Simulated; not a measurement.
Computed results, one entry a study.

**The stack of 2H-WSe2 under 2H-MoSe2, upper layer turned by 180° between two gates**

The cell holds 6 atoms: 4 Se, 1 W and 1 Mo. Cell: a = 3.247 Å, b = 3.247 Å, c = 50.100 Å, α = 90.0°, β = 90.0°, γ = 120.0°. Regions: layer 1: 2H-WSe2, 3 atoms (2 Se and 1 W); layer 2: 2H-MoSe2, 3 atoms (2 Se and 1 Mo). Vacuum lies along c.

```yaml
method: plane-wave DFT, LDA, built-in PAW (and 1 further level or step)
program: unnamed code
settings_of_one_run: cutoff 420 eV, 36×36×1 k-mesh, Fermi-Dirac occupations, smearing width 0.05 eV, 2 layers, stack of 2H-WSe2 under 2H-MoSe2, upper layer turned by 180°, gates two, alike, added electrons 0, distance from the layer to a gate 5 Å
cost: 10 runs, 14 min in all on 8 threads of Arm Neoverse V2, shared host (the runs of this entry)
notes: The program’s warnings: xc potential rough in thin density. Spin-orbit coupling is left out, which matters for the bands of elements this heavy.
gap_with_uncharged_gates: 1.16 eV
gate_voltage_at_6x1e13_holes_per_cm2: -2.79 V
gate_voltage_at_6x1e13_electrons_per_cm2: +2.69 V
total_capacitance_near_4x1e13_holes_per_cm2: 4.21 µF/cm²
```

Putting 6×10¹³ holes per cm² on the layer takes -2.79 V on the gates; how far the Fermi level moves against the bands is taken for single layers without spin and with an even electron count alone. Between the first holes and the first electrons the voltage runs over 1.30 V: the drop across the plates for that charge, plus the way of the Fermi level through the region of the 1.16 eV gap. The zero of the voltage lies where the smearing puts the uncharged Fermi level.

[Logs are printed without paths, hosts, clocks, repeated set-up lines and the standing remarks that a program may print on its own settings, such as how far it seeks lower states.]

[Hosts, paths, dates, database ids (printed as entryN), source tags and the programs' standing remarks are cut or masked in the printed files.]

[Maps of the electrostatic potential energy from the program leave out the sawtooth potential of an applied field or a dipole correction, so their vacuum need not be flat; planar profiles and work functions include it.]
